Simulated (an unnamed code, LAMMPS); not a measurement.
# Aqueous Ca2+ and TFSI-, 2.6 mol of salt per kg of water at 280 K (188 atoms): cheaper and dearer calculations compared, part 2 of 4

Aim: see how far forces, energy, pressure and gap of aqueous Ca2+ and TFSI-, 2.6 mol of salt per kg of water at 280 K (188 atoms) move when the settings change, and what each change costs. A setting counts as converged where the r.m.s. difference of forces stays under 1 % of the r.m.s. force.

unnamed code; Kohn-Sham DFT, PBE+D4, PAW (set soft_2), plane waves.

The cell: 4 N, 8 S, 58 O, 8 C, 24 F, 84 H and 2 Ca. The network of contacts between molecules at the start is that of the classical potential that made the cell. The density was typed from a rule of thumb and may lie off the real one at this temperature. Sampling is at Γ alone, for a cell whose shortest periodic width is 13 Å.

So far. Step 4 (Functional BLYP+D4): Forces differ from the reference by 83 meV/Å r.m.s., 9.9 % of their size; the pressure by +0.51 GPa and the gap by +0.028 eV. It took 40 s and 18 cycles; the reference's time can't be set against it, since the two runs asked for unlike analyses.

### 5. Cutoff 250 eV

A lower cutoff means fewer plane waves; the question is what that does to the forces. It goes from 420 to 250 eV.

This step: Kohn-Sham DFT, PBE+D4, PAW (set soft_2), plane waves (unnamed code).

File input.yaml:

```yaml
crystal:
  lattice:
    - [12.90586, 0.0, 0.0]
    - [0.0, 12.90586, 0.0]
    - [0.0, 0.0, 12.90586]
  atoms:
    [... the 188 atom lines of step 3 ...]
kpoints:
  mp_grid: { grid: [1, 1, 1] }
hamiltonian:
  xc: pbe
  dispersion: d4
scf:
  occupations: { method: fixed }
output:
  forces: true
  stress: true
  populations: true
  dos:
    method: { smearing: { sigma: 0.15 } }
    de: 0.1
    projected: { site_lists: { C: [C], Ca: [Ca], F: [F], H: [H], "N": ["N"] } }
  eigenvalues: true
basis:
  ecutwfc: "250 eV"
```

Started as:

```
dft run input.yaml --threads 8 --pin off --max-ram 15872MiB --backend cpu --events-out ev --progress --plain --runs-dir out
```

Numbers of over 12 decimals in the logs are rounded to 6 here.

What it wrote:

```text
Warning: basis.ecutwfc = 250 eV is below the records' recommended 420 eV, and the density's cutoff is lower with it unless basis.ecutrho_ratio is high enough to keep the records' density cutoff: compare with a run at a higher cutoff
[...]
Crystal: 188 atoms, lattice volume = 2149.616 Å³
Basis set: ecut = 250 eV, 19309 PW (Γ), exchange–correlation on 144×144×144 points (8 copies of the dense FFT grid, shifted against one another)
Bands: 548, of which v1, the nominal top of the filled ones, is band 360 counted from 1 (359 counted from 0)
Symmetry: 1 space group operations
[...]
k-points: 1
[...]
SCF iter   1: F=—  HF=-67845.971591 eV  |F-HF|=—  |Δ(HF+E_count)|=         —  Δρ=5.46e-2  dr2=1.83e1  ethr=1.77e-3  ⟨swp⟩=5.0  Hψ=2038  notcnv=0  defer=185
[...]
SCF iter  10: F=-67840.308302 eV  HF=-67840.308302 eV  |F-HF|=1.37e-8  |Δ(HF+E_count)|=   3.72e-7  Δρ=2.09e-6  dr2=6.85e-8  ethr=1.39e-11  ⟨swp⟩=21.0  Hψ=3978  notcnv=0
SCF 1 converged in 10 iterations: F = -67840.308302 eV  dr2 = 6.85e-8
[...]
SCF converged after 10 iterations
Free energy (F): -67840.308302 eV
[...]
Internal energy: -67840.308302 eV  (E = F + TS)
E sigma→0 (E₀):  -67840.308302 eV
Fermi energy:    0.084082 eV
[...]
--- Forces (eV/Å), atoms counted from 1 ---
  atom   1  N      1.64711744    -0.69542522     0.77779108
  atom   2  S     -1.64921106    -3.51010131     1.57577863
  atom   3  O      1.66230948     1.28820996    -1.14252227
  atom   4  O      0.41280255     0.90446621    -0.76348799
  atom   5  C      0.45107949    -0.97973277    -1.78450899
  atom   6  F     -0.35712983    -0.71731151     0.94055535
  atom   7  F      0.76613684     1.37868339     0.86760168
  atom   8  F     -0.11605229     0.03686320    -0.00550397
  atom   9  S     -1.88061715     1.48221206     1.65779322
  atom  10  O      0.24039539     0.31924217    -2.02009778
  atom  11  O     -0.61052068     0.32972133     0.38041698
  atom  12  C     -0.28290946     0.72825875    -0.30798742
  atom  13  F     -0.25801207    -0.06662802     0.23067496
  atom  14  F      0.39131107     0.06041069    -0.61055966
[...]
atom 187  Ca     0.14949376    -1.20275469    -0.41555436
  atom 188  Ca    -0.45923238    -0.34677613    -0.03811164
  max |Σ_I F_I| component: 2.23e-4 eV/Å
--- Stress (GPa, compression-positive) ---
       -0.771451      -0.374533       0.517478
       -0.374533      -0.864558      -0.114267
        0.517478      -0.114266      -1.144121
  P = ⅓ Tr σ = -0.9267 GPa (-9.267 kbar)
--- Band table (eV) ---
[...]
--- Löwdin populations: 188 sites ---
  site symbol       q [e]
     0      N      5.8091
     1      S      3.8712
     2      O      6.7677
[...]
187     Ca      8.2686
  spilling = 0.012529 (of n_electrons = 720.000000)
```

The job ended after 11 s (8 threads of Intel Xeon Platinum 8488C (Sapphire Rapids), shared host; peak memory 1.9 GiB).

The program notes that the cutoff lies under the one recommended for these potentials.

Forces differ from the reference by 246 meV/Å r.m.s., 29 % of their size, far over a tolerance of 1 %; the energy by +1039 meV/atom, the pressure by +0.21 GPa and the gap by -0.046 eV. The setting is coarser than the default on purpose.

### 6. Own harder PAW set (1050 eV)

The potentials are swapped, which tests an error that a higher cutoff doesn't remove. Both sets freeze the same number of core electrons. Besides, the cutoff goes from 420 to 1050 eV.

This step: Kohn-Sham DFT, PBE+D4, PAW (dft set), plane waves (unnamed code).

input.yaml, the sections that differ from step 5:

```yaml
hamiltonian:
  xc: pbe
  dispersion: d4
  pseudopotentials: { kind: paw, source: dft }
output:
  forces: true
  stress: true
  populations: true
  dos:
    method: { smearing: { sigma: 0.1 } }
    de: 0.1
    projected: { site_lists: { C: [C], Ca: [Ca], F: [F], H: [H], "N": ["N"] } }
  eigenvalues: true
# crystal, kpoints, scf: as in step 5
# basis: removed
```

What it wrote:

```text
[...]
Crystal: 188 atoms, lattice volume = 2149.616 Å³
Basis set: ecut = 1050 eV, 166101 PW (Γ), exchange–correlation on 320×320×320 points (8 copies of the dense FFT grid, shifted against one another)
Bands: 548, of which v1, the nominal top of the filled ones, is band 360 counted from 1 (359 counted from 0)
Symmetry: 1 space group operations
[...]
k-points: 1
[...]
SCF iter   1: F=—  HF=-68360.744470 eV  |F-HF|=—  |Δ(HF+E_count)|=         —  Δρ=2.81e-1  dr2=4.59e3  ethr=3.10e-3  ⟨swp⟩=13.0  Hψ=2655  notcnv=0  defer=185
[...]
SCF iter  17: F=—  HF=-68036.122180 eV  |F-HF|=—  |Δ(HF+E_count)|=   4.36e-8  Δρ=2.88e-6  dr2=1.86e-7  ethr=2.04e-10  ⟨swp⟩=3.0  Hψ=723  notcnv=0  defer=186
SCF iter  18: F=-68036.122180 eV  HF=-68036.122180 eV  |F-HF|=2.04e-10  |Δ(HF+E_count)|=   2.10e-8  Δρ=1.29e-6  dr2=3.64e-8  ethr=1.39e-11  ⟨swp⟩=24.0  Hψ=5955  notcnv=0
SCF 1 converged in 18 iterations: F = -68036.122180 eV  dr2 = 3.64e-8
[...]
SCF converged after 18 iterations
Free energy (F): -68036.122180 eV
[...]
Internal energy: -68036.122180 eV  (E = F + TS)
E sigma→0 (E₀):  -68036.122180 eV
Fermi energy:    0.054056 eV
[...]
Σ components = -68036.122180   (vs F -68036.122180, Δ=0.00e0)
--- Forces (eV/Å), atoms counted from 1 ---
  atom   1  N      0.83646174    -1.21337326     0.59574330
  atom   2  S     -1.69824465    -3.48631266     1.95769101
  atom   3  O      2.25709369     1.72478953    -1.23150454
  atom   4  O     -0.26519826     1.21901804    -1.23328984
[...]
atom 188  Ca    -0.46408328    -0.32910784    -0.04415600
  max |Σ_I F_I| component: 1.19e-5 eV/Å
--- Stress (GPa, compression-positive) ---
       -0.872537      -0.379730       0.532585
       -0.379730      -1.099141      -0.037183
        0.532585      -0.037183      -1.521824
  P = ⅓ Tr σ = -1.1645 GPa (-11.645 kbar)
--- Band table (eV) ---
[...]
--- Löwdin populations: 188 sites ---
  site symbol       q [e]
     0      N      5.8326
     1      S      3.8588
     2      O      6.7566
[...]
187     Ca      8.2819
  spilling = 0.013256 (of n_electrons = 720.000000)
```

Wall time 2 min (8 threads); peak memory 13 GiB; 15 min of CPU time.

Keys that differ from the reference: hamiltonian.pseudopotentials.kind = "paw" and hamiltonian.pseudopotentials.source = "dft".

Forces differ from the reference by 12 meV/Å r.m.s., 1.5 % of their size; the pressure by -0.029 GPa and the gap by +0.0054 eV. It took 2 min and 18 cycles; the reference's time can't be set against it, since the two runs asked for unlike analyses.

### 7. Cutoff 300 eV

The basis is cut, and this run measures the price in accuracy. It goes from 420 to 300 eV.

This step: Kohn-Sham DFT, PBE+D4, PAW (set soft_2), plane waves (unnamed code).

Edit input.yaml of step 6 so:

```diff
@@ -12,3 +12,2 @@
   dispersion: d4
-  pseudopotentials: { kind: paw, source: dft }
 scf:
@@ -18,3 +17,3 @@
   stress: true
-  populations: true
+  populations: intrinsic
   dos:
@@ -24 +23,3 @@
   eigenvalues: true
+basis:
+  ecutwfc: "300 eV"
```

What it wrote:

```text
[...]
Crystal: 188 atoms, lattice volume = 2149.616 Å³
Basis set: ecut = 300 eV, 25413 PW (Γ), exchange–correlation on 150×150×150 points (8 copies of the dense FFT grid, shifted against one another)
Bands: 548, of which v1, the nominal top of the filled ones, is band 360 counted from 1 (359 counted from 0)
Symmetry: 1 space group operations
[...]
k-points: 1
[...]
SCF iter   1: F=—  HF=-67988.682498 eV  |F-HF|=—  |Δ(HF+E_count)|=         —  Δρ=1.89e-2  dr2=2.30e0  ethr=1.77e-3  ⟨swp⟩=5.0  Hψ=2039  notcnv=0  defer=185
[...]
SCF iter  10: F=-67988.163015 eV  HF=-67988.163015 eV  |F-HF|=1.17e-8  |Δ(HF+E_count)|=   9.86e-8  Δρ=1.78e-6  dr2=4.22e-8  ethr=1.39e-11  ⟨swp⟩=20.0  Hψ=3944  notcnv=0
SCF 1 converged in 10 iterations: F = -67988.163015 eV  dr2 = 4.22e-8
[...]
SCF converged after 10 iterations
Free energy (F): -67988.163015 eV
[...]
Internal energy: -67988.163015 eV  (E = F + TS)
E sigma→0 (E₀):  -67988.163015 eV
Fermi energy:    0.064589 eV
[...]
--- Forces (eV/Å), atoms counted from 1 ---
  atom   1  N      0.92475074    -1.18770852     0.61280124
  atom   2  S     -1.71706226    -3.48604322     1.84699135
  atom   3  O      2.16695226     1.74022137    -1.26731456
  atom   4  O     -0.11424053     1.18089601    -1.17061240
  atom   5  C      0.58016086    -1.08403873    -2.57436658
  atom   6  F     -0.46390955    -0.67120000     1.25352307
  atom   7  F      0.74776910     1.49356364     1.14849868
  atom   8  F     -0.17976285    -0.00034626     0.35241308
  atom   9  S     -1.75569106     1.32791963     1.72040235
  atom  10  O      0.24492264     0.25244072    -1.47919814
  atom  11  O     -0.05189366     0.53524502     0.08841456
  atom  12  C     -0.19439589     1.29784065    -0.21492893
  atom  13  F     -0.32655312    -0.31498819     0.04881410
  atom  14  F      0.37832448    -0.14824445    -0.63001092
[...]
atom 187  Ca     0.14638076    -1.11979287    -0.36824560
  atom 188  Ca    -0.48915101    -0.31998462    -0.04561094
  max |Σ_I F_I| component: 2.11e-4 eV/Å
--- Stress (GPa, compression-positive) ---
       -0.770166      -0.462133       0.586546
       -0.462133      -1.017153      -0.057718
        0.586546      -0.057718      -1.450901
  P = ⅓ Tr σ = -1.0794 GPa (-10.794 kbar)
--- Band table (eV) ---
[...]
--- intrinsic populations: 188 sites ---
  site symbol       q [e]
     0      N      6.0064
     1      S      3.9343
     2      O      6.9037
[...]
187     Ca      8.2767
  spilling = -0.000000 (of n_electrons = 720.000000)
```

It took 14 s on 8 threads; peak memory 2.3 GiB.

Forces differ from the reference by 74 meV/Å r.m.s., 8.8 % of their size, far over a tolerance of 1 %; the energy by +253 meV/atom, the pressure by +0.056 GPa and the gap by -0.015 eV. The setting is coarser than the default on purpose.

(Part 2 of 4 ends here.)

[Logs are printed without paths, hosts, clocks, repeated set-up lines and the standing remarks that a program may print on its own settings, such as how far it seeks lower states.]

[Hosts, paths, dates, database ids (printed as entryN), source tags and the programs' standing remarks are cut or masked in the printed files.]
